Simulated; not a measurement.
# MoS2/WS2 (heterobilayer): converging the G0W0 gap

Wanted: a G0W0 gap for MoS2/WS2 (heterobilayer) that is converged in bands and cutoff, or an estimate of the limit.

Main program and level: unnamed code; G0W0 on PBEsol, plane waves, PAW.

### Step 1. Starting point

The cell holds 6 atoms: 1 Mo, 4 S and 1 W. Its edges and angles: a = 3.119 Å, b = 3.119 Å, c = 41.100 Å, α = 90.0°, β = 90.0°, γ = 120.0°. Regions: layer 1 (MoS2), 3 atoms (1 Mo and 2 S); layer 2 (WS2), 3 atoms (1 W and 2 S). Vacuum lies along c.

The structure was relaxed with PBEsol-D3(BJ). The runs that relaxed it are not among those shown. Spin-orbit coupling is left out unless a step names it. The default PAW set here is soft_2. Its files were made with PBE. The Coulomb interaction is cut off across the vacuum.

### Step 2. 277 empty bands, screening to 50 eV

Now the one-shot GW correction: screening in the RPA, then the self-energy of the levels asked for.

Input file input.yaml:

```yaml
crystal:
  lattice:
    - [3.1189453554, 0.0, 0.0]
    - [-1.5594726777, 2.7010859108, 0.0]
    - [0.0, 0.0, 41.1]
  atoms:
    - { symbol: Mo, position: [0.3333333333, 0.6666666667, 0.4289280435] }
    - { symbol: S, position: [0.6666666667, 0.3333333333, 0.4668420277] }
    - { symbol: S, position: [0.6666666667, 0.3333333333, 0.3908931614] }
    - { symbol: W, position: [0.6666666667, 0.3333333333, 0.5708338838] }
    - { symbol: S, position: [0.0, 0.0, 0.6091068386] }
    - { symbol: S, position: [0.0, 0.0, 0.5325908099] }
  periodic: [true, true, false]
kpoints:
  mp_grid: { grid: [9, 9, 1] }
hamiltonian:
  xc: pbesol
scf:
  occupations: { method: fixed }
gw:
  n_empty_bands: 277
  ecut_chi: 50
  qp_bands: [v2, c2]
  qp_kpoints: band_edges
  screening: { model: contour_deformation }
```

Command:

```bash
$ dft run input.yaml --threads 3 --pin off --max-ram 92160MiB --backend cuda --events-out ev --progress --plain --runs-dir out --devices 1 --max-vram 13GiB  # rebuilt from the run's record
```

Numbers of over 12 decimals in the logs are rounded to 6 here.

What it wrote:

```text
GPUs: using 1 of 1 available (devices: 1).
Engine: dft, x86_64-unknown-linux-gnu
Pseudopotentials: kind: paw
Pseudopotential: Mo, paw, valence charge 14, recommended cutoff 420 eV (normal), Mo.paw
Pseudopotential: S, paw, valence charge 6, recommended cutoff 420 eV (normal), S.paw
Pseudopotential: W, paw, valence charge 14, recommended cutoff 420 eV (normal), W.paw
Functional definition: PBEsol
  exchange = pbesol_x
  correlation = pbesol_c
device memory: the entry about to start is reckoned to put 2.4 GiB on a device that reports 55.0 GiB free (of which the cap on the GPU budget leaves the run 13.0 GiB)
GPU FFT provider: cuFFT
GPU libraries: cuBLAS 13.8.2, cuFFT 12.4.0, cuSOLVER 12.3.4
Crystal: 6 atoms, lattice volume = 346.249 Å³
Basis set: ecut = 420 eV, 6713 PW (Γ)
Bands: 32, of which v1, the nominal top of the filled ones, is band 26 counted from 1 (25 counted from 0)
Symmetry: 6 space group operations
Space group: P3m1 (ITA 156), of the structure as read, at distance tolerance 7.0e-5 Å
k-points: 12 of 81 (time reversal used)
Non-local potential: Mo, projectors of the file, l = 0: 3, l = 1: 2, l = 2: 2, l = 3: 1
Non-local potential: S, projectors of the file, l = 0: 2, l = 1: 2, l = 2: 2
Non-local potential: W, projectors of the file, l = 0: 3, l = 1: 2, l = 2: 2, l = 3: 1
PAW form: soft (Blöchl's): semilocal exchange-correlation on the pseudo side does not see the compensation charge
PAW frozen core: Mo, regenerated for the run's functional, and the local potential with it (the file was generated under x = pbe(κ = 0.804, μ = 0.219515), c = pbe(β = 0.066725))
PAW frozen core: S, regenerated for the run's functional, and the local potential with it (the file was generated under x = pbe(κ = 0.804, μ = 0.219515), c = pbe(β = 0.066725))
PAW frozen core: W, regenerated for the run's functional, and the local potential with it (the file was generated under x = pbe(κ = 0.804, μ = 0.219515), c = pbe(β = 0.066725))
PAW one-centre angular grid: Mo, 590 points (default); XC on 64 Gauss nodes
PAW one-centre angular grid: S, 110 points (default); XC on 64 Gauss nodes
PAW one-centre angular grid: W, 590 points (default); XC on 64 Gauss nodes
Initial density: superposition of atomic densities (neutral atoms: chi_scale 0, normalization atom), corrected by the library's trained network
Initial wavefunctions: pseudopotential atomic-orbital guess
GPU buffer pool allocated for 165888 grid points (all kernels)
GPU transforms: local potential and band sums: pruned to the plane-wave sphere, on 24×24×288
Functional: x = pbesol(κ = 0.804, μ = 0.123457), c = pbesol(β = 0.046)
SCF iter   1: F=—  HF=-18699.170293 eV  |F-HF|=—  |Δ(HF+E_count)|=         —  Δρ=4.43e-3  dr2=1.29e-1  ethr=1.77e-3  ⟨swp⟩=7.3  Hψ=2364  notcnv=0  defer=44
preconditioner: auto → Resta (q_TF=auto, 1.989 Å⁻¹)  ε∞=3.1  [insulator: Δε(μ)=1.150 eV  Ē_g=8.223 eV  n_scr=26 (ndim 8)  ℏωp=12.0 eV  f_vac=0.693  ε∞_Penn≈3.1  vacuum switching on, ρ_ref=4.9e-3 e/Å³]
SCF iter   2: F=—  HF=-18699.172321 eV  |F-HF|=—  |Δ(HF+E_count)|=   2.03e-3  Δρ=2.64e-3  dr2=8.21e-2  ethr=2.48e-4  ⟨swp⟩=4.8  Hψ=1013  notcnv=0  defer=48
SCF iter   3: F=—  HF=-18699.164764 eV  |F-HF|=—  |Δ(HF+E_count)|=   7.56e-3  Δρ=1.45e-3  dr2=4.51e-3  ethr=1.58e-4  ⟨swp⟩=3.1  Hψ=555  notcnv=0  defer=48
SCF iter   4: F=—  HF=-18699.167288 eV  |F-HF|=—  |Δ(HF+E_count)|=   2.52e-3  Δρ=7.23e-4  dr2=3.46e-3  ethr=8.68e-6  ⟨swp⟩=3.7  Hψ=915  notcnv=0  defer=48
SCF iter   5: F=—  HF=-18699.167460 eV  |F-HF|=—  |Δ(HF+E_count)|=   1.72e-4  Δρ=1.74e-4  dr2=2.41e-4  ethr=6.65e-6  ⟨swp⟩=2.8  Hψ=645  notcnv=0  defer=48
SCF iter   6: F=—  HF=-18699.167498 eV  |F-HF|=—  |Δ(HF+E_count)|=   3.74e-5  Δρ=9.08e-5  dr2=7.46e-5  ethr=4.63e-7  ⟨swp⟩=3.1  Hψ=920  notcnv=0  defer=48
SCF iter   7: F=—  HF=-18699.167501 eV  |F-HF|=—  |Δ(HF+E_count)|=   3.25e-6  Δρ=3.92e-5  dr2=1.62e-5  ethr=1.43e-7  ⟨swp⟩=2.9  Hψ=649  notcnv=0  defer=47
SCF iter   8: F=—  HF=-18699.167502 eV  |F-HF|=—  |Δ(HF+E_count)|=   1.32e-6  Δρ=2.04e-5  dr2=3.28e-6  ethr=3.12e-8  ⟨swp⟩=2.9  Hψ=734  notcnv=0  defer=47
SCF iter   9: F=—  HF=-18699.167502 eV  |F-HF|=—  |Δ(HF+E_count)|=   1.06e-8  Δρ=1.02e-5  dr2=5.64e-7  ethr=6.30e-9  ⟨swp⟩=2.8  Hψ=670  notcnv=0  defer=47
SCF iter  10: F=—  HF=-18699.167502 eV  |F-HF|=—  |Δ(HF+E_count)|=   1.30e-7  Δρ=4.21e-6  dr2=1.14e-7  ethr=1.08e-9  ⟨swp⟩=3.2  Hψ=815  notcnv=0  defer=47
SCF iter  11: F=-18699.167502 eV  HF=-18699.167502 eV  |F-HF|=8.88e-10  |Δ(HF+E_count)|=   1.97e-8  Δρ=8.99e-7  dr2=4.09e-9  ethr=1.92e-10  ⟨swp⟩=14.8  Hψ=2111  notcnv=0
SCF 1 converged in 11 iterations: F = -18699.167502 eV  dr2 = 4.09e-9
  greatest PAW one-centre occupation: 1.000 electrons in one spin orbital (limit 2), on the W atom at site 3 (counted from 0), in its partial waves of l = 0
device memory: the entry about to start is reckoned to put 2.6 GiB (of the 2.8 GiB reckoned in all, the device holds 0.2 GiB already) on a device that reports 54.8 GiB free (of which the cap on the GPU budget leaves the run 12.8 GiB)
NSCF: frozen V_eff on 12 k-points, pencils in batches of 32, up to order 128
the band table was solved once the SCF had ended and its energy, with any forces and stress, was formed, with the checks that follow a solve (2267 applications of the Hamiltonian). They found nothing against the state; the energy, forces and stress were not computed again (output.eigenvalues in the input reference)
device memory: the entry about to start is reckoned to put 5.9 GiB on a device that reports 55.1 GiB free (of which the cap on the GPU budget leaves the run 13.0 GiB)
NSCF: frozen V_eff on 12 k-points
G₀W₀ screening: q 1/12
[... further progress lines ...]
device memory: the entry about to start is reckoned to put 1.2 GiB on a device that reports 58.1 GiB free (of which the cap on the GPU budget leaves the run 13.0 GiB)
NSCF: frozen V_eff on 1 k-points
SCF converged after 11 iterations
Free energy (F): -18699.167502 eV
Harris-Foulkes:  -18699.167502 eV  (|F-HF|=8.88e-10)
Internal energy: -18699.167502 eV  (E = F + TS)
E sigma→0 (E₀):  -18699.167502 eV
Fermi energy:    -5.174592 eV
--- Per-component energies (eV) ---
  E_band       = -1200.942491
  E_kinetic    = 1326.851656
  E_local      = -196269.778841  (includes V_loc(G=0)·N_el)
  E_nonlocal   = 261.995595
  E_hartree    = 97296.935649
  E_xc         = -835.868504
  E_vxc        = -821.503219  (∫ρ·V_xc dr)
  E_paw        = -13916.625802  (= ΣΔE_a)
  E_vpaw       = -292.363544  (= ΣTr[D̂ρ^β])
  E_aug_tail   = -0.000033  (compensation charges beyond the density's cutoff)
  E_ewald      = 93436.643889
  E_core_change = 0.678889  (= ΣΔE_core)
  E_smearing   = -0.000000  (= −TS)
  E_closure    = -0.000000  (closes the sum)
  Σ components = -18699.167502   (vs F -18699.167502, Δ=0.00e0)
--- Band table (eV; the first three rows and the last of 12) ---
  k-point 0: bands = [... 22 lower, -7.3006, -7.2284, -6.2357, -5.1746, -2.9838, -2.9838, -2.7541, -2.7541, ... 2 higher]
  k-point 1: bands = [... 22 lower, -7.2531, -6.7840, -6.2617, -5.5381, -3.1721, -3.1301, -2.9760, -2.9697, ... 2 higher]
  k-point 2: bands = [... 22 lower, -7.5384, -6.9659, -6.6261, -6.4331, -3.7623, -3.3519, -3.3048, -3.0566, ... 2 higher]
  k-point 11: bands = [... 22 lower, -8.3161, -8.0384, -5.8546, -5.8077, -3.9928, -3.7458, -2.9011, -2.6450, ... 2 higher]
--- G₀W₀: contour deformation, 7 samples at zero and on the imaginary axis and 2 off it, 81 q-points, 277 empty bands' worth ---
  eigenvalues of the whole cell's RPA ε∞ on this k-mesh (on a slab, of 1 + 4πα/V) = 1.2455, 5.0584, 5.0584; static W/v taken at q = 0 is 0.372897
  gw.qp_kpoints: band_edges: 10 of 12 stored k-points solved, in 1 pass; an edge of the gap read off the rows below is read off those points alone
    valence top: of the k-points left out ik 8 came nearest to being solved in a further pass, in band 25 (counted from 1, as in the quasiparticle table): it holds the edge there only if its correction is more favourable than any solved in that band by at least 1.094 eV; those differ by 0.288 eV
    conduction bottom: of the k-points left out ik 8 came nearest to being solved in a further pass, in band 27 (counted from 1, as in the quasiparticle table): it holds the edge there only if its correction is more favourable than any solved in that band by at least 0.546 eV; those differ by 0.221 eV
    ik  band        ε_KS         Σx   Σc(E_QP)       V_xc       Z   E_QP_lin       E_QP  E_QP is
     0    25     -6.2357   -18.4546     1.2817   -17.3243  0.7426    -6.0847    -6.0843  root
     0    26     -5.1746   -19.3021     0.9416   -18.6222  0.7525    -4.9138    -4.9129  root
     0    27     -2.9838   -13.7283    -3.7408   -18.4013  0.7437    -2.0292    -2.0515  root
     0    28     -2.9838   -13.7283    -3.7408   -18.4013  0.7437    -2.0292    -2.0515  root
     1    25     -6.2617   -18.7181     1.3259   -17.5571  0.7424    -6.0973    -6.0968  root
     1    26     -5.5381   -19.2861     1.1231   -18.4053  0.7507    -5.2966    -5.2958  root
     1    27     -3.1721   -13.5141    -3.6928   -18.0758  0.7395    -2.2822    -2.3032  root
     1    28     -3.1301   -13.7785    -3.8058   -18.5090  0.7459    -2.1833    -2.2053  root
     2    25     -6.6261   -19.0677     1.4990   -17.7269  0.7419    -6.4685    -6.4679  root
     2    26     -6.4331   -19.2532     1.4609   -18.0231  0.7401    -6.2031    -6.2022  root
     2    27     -3.7623   -13.3754    -3.5400   -17.7339  0.7503    -2.9288    -2.9438  root
     2    28     -3.3519   -14.3803    -3.6191   -18.9075  0.7379    -2.4218    -2.4437  root
     3    25     -7.1126   -19.6296     2.2341   -17.5196  0.7373    -6.9889    -6.9886  root
     3    26     -6.8845   -18.9565     1.6392   -17.5255  0.7341    -6.6772    -6.6764  root
     3    27     -3.5487   -14.1010    -3.8470   -18.8451  0.7424    -2.6309    -2.6516  root
     3    28     -3.5160   -15.3958    -3.8541   -20.2619  0.7337    -2.4760    -2.5039  root
     5    25     -6.4402   -19.1460     1.4555   -17.8717  0.7407    -6.2595    -6.2591  root
     5    26     -6.1647   -19.3142     1.4064   -18.1263  0.7453    -5.9469    -5.9461  root
     5    27     -3.7203   -13.3317    -3.4551   -17.5907  0.7512    -2.9024    -2.9164  root
     5    28     -3.4434   -13.7049    -3.6171   -18.2026  0.7448    -2.5437    -2.5629  root
     6    25     -6.7679   -19.4884     1.6484   -17.9929  0.7428    -6.6155    -6.6150  root
     6    26     -6.7189   -19.7259     1.5996   -18.3976  0.7326    -6.4493    -6.4476  root
     6    27     -3.9893   -13.5551    -3.4351   -17.8097  0.7531    -3.1559    -3.1698  root
     6    28     -3.6096   -14.0655    -3.6612   -18.6219  0.7470    -2.6958    -2.7145  root
[...]
10    25     -6.2060   -18.8355     1.0913   -17.9287  0.7524    -6.0220    -6.0215  root
    10    26     -6.1478   -19.2203     1.0475   -18.4923  0.7416    -5.8299    -5.8283  root
    10    27     -3.6684   -15.8363    -3.6745   -20.5105  0.7356    -2.6428    -2.6687  root
    10    28     -3.2823   -15.5299    -3.6456   -20.0678  0.7501    -2.3708    -2.3899  root
    11    25     -5.8546   -19.2863     0.7281   -18.9466  0.7415    -5.4682    -5.4662  root
    11    26     -5.8077   -18.8226     0.7765   -18.2474  0.7570    -5.6069    -5.6064  root
    11    27     -3.9928   -16.1786    -3.4635   -20.6675  0.7392    -2.9430    -2.9675  root
    11    28     -3.7458   -15.8539    -3.3794   -20.1370  0.7583    -2.8261    -2.8421  root
```

The job ended after 32 s (1 × NVIDIA H100 80GB HBM3 (shared by 6 runs) with 3 threads of AMD EPYC 7R13 (Zen 3), shared host; peak memory 1.8 GiB; 54 s of CPU time).

Numbers from this step:

```yaml
bands_summed: 303
plane_waves_in_the_screening_matrix: 269
q_points_in_the_mesh: 81
g0w0_gap_on_the_mesh: 1.743 eV
k_of_the_valence_top: 0, 0, 0
k_of_the_conduction_bottom: 0.1111, 0.2222, 0
starting_gap_on_the_mesh: 1.182 eV
z_at_the_valence_top: 0.7525
z_at_the_conduction_bottom: 0.7531
least_direct_g0w0_gap_on_the_computed_points: 2.499 eV
```

The gap on the mesh goes from 1.18 eV to 1.74 eV, a correction of +0.56 eV. Between the two edge states, bare exchange in place of the xc potential would open the gap by 4.93 eV, and correlation takes back 4.38 eV.

### Step 3. 671 empty bands, screening to 90 eV

Bands and screening cutoff are moved together, since each hides the error of the other.

input.yaml, as its differences from that of step 2:

```diff
@@ -19,5 +19,6 @@
   occupations: { method: fixed }
+  convergence: { dr2_threshold: 1.0e-10 }
 gw:
-  n_empty_bands: 277
-  ecut_chi: 50
+  n_empty_bands: 671
+  ecut_chi: 90.0
   qp_bands: [v2, c2]
```

What it wrote:

```text
GPUs: using 1 of 1 available (devices: 1).
[...]
GPU FFT provider: cuFFT
GPU libraries: cuBLAS 13.8.2, cuFFT 12.4.0, cuSOLVER 12.3.4
Crystal: 6 atoms, lattice volume = 346.249 Å³
Basis set: ecut = 420 eV, 6713 PW (Γ)
Bands: 32, of which v1, the nominal top of the filled ones, is band 26 counted from 1 (25 counted from 0)
[... 1 set-up line as in the run before ...]
[...]
k-points: 12 of 81 (time reversal used)
[...]
GPU buffer pool allocated for 165888 grid points (all kernels)
[...]
SCF iter   1: F=—  HF=-18699.170293 eV  |F-HF|=—  |Δ(HF+E_count)|=         —  Δρ=4.43e-3  dr2=1.29e-1  ethr=1.77e-3  ⟨swp⟩=7.3  Hψ=2364  notcnv=0  defer=44
[...]
SCF iter  14: F=-18699.167502 eV  HF=-18699.167502 eV  |F-HF|=4.37e-11  |Δ(HF+E_count)|=  2.18e-11  Δρ=3.88e-8  dr2=1.16e-11  ethr=1.00e-12  ⟨swp⟩=12.8  Hψ=1977  notcnv=0
SCF 1 converged in 14 iterations: F = -18699.167502 eV  dr2 = 1.16e-11
[...]
NSCF: frozen V_eff on 12 k-points, pencils in batches of 32, up to order 128
[...]
NSCF: frozen V_eff on 12 k-points
G₀W₀ screening: q 1/12
[... further progress lines ...]
[...]
SCF converged after 14 iterations
Free energy (F): -18699.167502 eV
[...]
Internal energy: -18699.167502 eV  (E = F + TS)
E sigma→0 (E₀):  -18699.167502 eV
Fermi energy:    -5.174414 eV
[...]
--- Band table (eV; the first three rows and the last of 12) ---
  k-point 0: bands = [... 22 lower, -7.3005, -7.2283, -6.2355, -5.1744, -2.9836, -2.9836, -2.7539, -2.7539, ... 2 higher]
  k-point 1: bands = [... 22 lower, -7.2529, -6.7838, -6.2615, -5.5379, -3.1720, -3.1299, -2.9759, -2.9695, ... 2 higher]
  k-point 2: bands = [... 22 lower, -7.5383, -6.9657, -6.6259, -6.4329, -3.7621, -3.3517, -3.3047, -3.0564, ... 2 higher]
  k-point 11: bands = [... 22 lower, -8.3159, -8.0383, -5.8545, -5.8075, -3.9927, -3.7456, -2.9010, -2.6448, ... 2 higher]
[...]
0    25     -6.2355   -18.4546     1.0137   -17.3243  0.7368    -6.3524    -6.3521  root
     0    26     -5.1744   -19.3021     0.6109   -18.6222  0.7454    -5.2436    -5.2435  root
     0    27     -2.9836   -13.7282    -4.0507   -18.4013  0.7371    -2.3522    -2.3613  root
     0    28     -2.9836   -13.7282    -4.0507   -18.4013  0.7371    -2.3522    -2.3613  root
     1    25     -6.2615   -18.7181     1.0505   -17.5571  0.7365    -6.3723    -6.3720  root
     1    26     -5.5379   -19.2861     0.8008   -18.4052  0.7438    -5.6180    -5.6179  root
     1    27     -3.1720   -13.5141    -3.9887   -18.0758  0.7328    -2.5908    -2.5990  root
     1    28     -3.1299   -13.7785    -4.1056   -18.5090  0.7395    -2.4958    -2.5050  root
[...]
11    25     -5.8545   -19.2863     0.4333   -18.9466  0.7356    -5.7609    -5.7608  root
    11    26     -5.8075   -18.8226     0.4830   -18.2474  0.7515    -5.8998    -5.8996  root
    11    27     -3.9927   -16.1786    -3.7719   -20.6675  0.7321    -3.2652    -3.2758  root
    11    28     -3.7456   -15.8539    -3.6985   -20.1369  0.7517    -3.1549    -3.1611  root
```

It took 80 s on 1 × NVIDIA H100 80GB HBM3 (shared by 6 runs) with 3 threads; peak memory 3.2 GiB; 2.2 min of CPU time.

Numbers from this step:

```
bands summed                                 : 697
plane waves in the screening matrix          : 717
q-points in the mesh                         : 81
G0W0 gap on the mesh                         : 1.803 eV
k of the valence top                         : 0, 0, 0
k of the conduction bottom                   : 0.1111, 0.2222, 0
starting gap on the mesh                     : 1.182 eV
Z at the valence top                         : 0.7454
Z at the conduction bottom                   : 0.7471
least direct G0W0 gap on the computed points : 2.485 eV
```

Against the run with 9×9×1 mesh, 277 empty bands, screening to 50 eV, the gap moves by +0.06 eV.

### Step 4. Convergence and cost

Times are wall times on 1 × NVIDIA H100 80GB HBM3 (shared by 6 runs) with 3 threads of AMD EPYC 7R13 (Zen 3), shared host, good to a factor of about two.

```tsv
mesh	files	frequency	bands summed	cutoff (eV)	start (eV)	G0W0 (eV)	time	host memory (GiB)
9×9×1	default PAW	contour deformation	303	50	1.182	1.743	32 s	1.8
9×9×1	default PAW	contour deformation	697	90	1.182	1.803	80 s	3.2
```

How the two edges are built up, in eV (the quasiparticle level is the starting level plus Σx plus Σc less Vxc):

```tsv
run	edge	start	Σx	Σc	Vxc	Z	QP
303 bands	valence top	-5.17	-19.30	0.94	-18.62	0.75	-4.91
303 bands	conduction bottom	-3.99	-13.56	-3.44	-17.81	0.75	-3.17
697 bands	valence top	-5.17	-19.30	0.61	-18.62	0.75	-5.24
697 bands	conduction bottom	-3.99	-13.56	-3.71	-17.81	0.75	-3.44
```

### Step 5. Outcome

- 303 bands, 50 eV: 1.743 eV
- 697 bands, 90 eV: 1.803 eV
- estimated limit in bands and cutoff: 1.85 eV
- mesh and start: 9×9×1, PBEsol

In words: A line in one over the bands through the two rungs gives 1.85 eV, +0.05 eV from the top rung; with two points alone it is an unchecked estimate. The rungs stand 0.11 eV (303 bands) and 0.05 eV (697 bands) from it. From 303 to 697 bands the gap moves by +0.06 eV while the time grows 2.5-fold. Σc changes by −0.33 eV at the valence top and −0.27 eV at the conduction bottom, so the levels themselves move more than the gap between them. The 9×9×1 mesh misses a band edge: over a band path and its finer mesh (run apart) the PBEsol gap is 1.11 eV, so the G0W0 gap over the zone may lie about 0.08 eV below its value on the mesh. The mesh in the plane is coarse for a sheet; gap and any exciton binding can still move on denser ones. The many-body steps are scalar-relativistic: spin-orbit coupling is not in them.

[Paths, hosts, dates, memory and timing lines, banners, echoed tables and standing remarks are left out of the program output.]

[Logs are printed without paths, hosts, clocks, repeated set-up lines and the standing remarks that a program may print on its own settings, such as how far it seeks lower states.]

[Runs of the session that timed out or met a known fault of the program may be left out.]

[Cells called generated may have been cut or substituted from an entry of the Crystallography Open Database or the Materials Project.]

[Hosts, paths, dates, database ids (printed as entryN), source tags and the programs' standing remarks are cut or masked in the printed files.]
